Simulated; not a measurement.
# Calculated records

```json
{"subject": "BaH2 (model cell, started as rutile): from the cell to its phonons", "lattice_ang": [[5.7681, -0.0, 0.0], [0.0, 5.7681, 0.0], [0.0, 0.0, 4.3488]], "atoms": [["Ba", 0.0, 0.0, 0.0], ["Ba", 0.5, 0.5, 0.5], ["H", 0.3187, 0.3187, 0.0], ["H", 0.6813, 0.6813, 0.0], ["H", 0.8187, 0.1813, 0.5], ["H", 0.1813, 0.8187, 0.5]], "method": "DFT PBEsol, scalar-relativistic, plane waves, PAW", "program": "unnamed code", "settings": "cutoff 420 eV, 4×4×6 k-mesh, 1×1×2 q-mesh, fixed occupations", "cost": "1 run, 64 s in all on 8 threads of Arm Neoverse V2, shared host (the runs of this entry)", "notes": "The structure was built from a prototype and need not be the compound’s stable phase. The program’s warnings: field response mesh resolution, phonon interpolation lacks quadrupole term and vibrations at or below zero. With the field response the log warns that the k mesh is coarse for the force constants too, so the frequencies may not be converged. The q mesh is too sparse to interpolate, so only the solved wavevectors are given. The program warns that the interpolation holds no quadrupole term, so branches close to Γ can be off in this crystal. Spin-orbit coupling is left out, which can matter for the heavy elements here. The starting cell was built on a prototype and not taken from a measurement, so the phase need not exist. These are harmonic frequencies at zero temperature: anharmonic shifts, linewidths and thermal expansion are left out.", "results": {"space_group_within_0p01_a": "P4_2/mnm", "volume_per_atom": "24.1 Å³", "gap_on_the_k_mesh": "1.66 eV", "highest_optical_mode_at_the_zone_centre_no_lo_to_term": "1029 cm⁻¹", "top_of_the_zone_centre_spectrum_with_the_field": "1029 cm⁻¹", "lowest_optical_zone_centre_mode": "-187 cm⁻¹", "mean_high_frequency_dielectric_constant": "3.51", "largest_born_charge_third_of_the_trace": "2.22 e", "lowest_mode_on_the_q_mesh_acoustic_modes_at_gamma_apart": "-187 cm⁻¹", "imaginary_modes_on_the_1x1x2_q_mesh": "yes"}}
```

[Logs are printed without paths, hosts, clocks, repeated set-up lines and the standing remarks that a program may print on its own settings, such as how far it seeks lower states.]

[Hosts, paths, dates, database ids (printed as entryN), source tags and the programs' standing remarks are cut or masked in the printed files.]
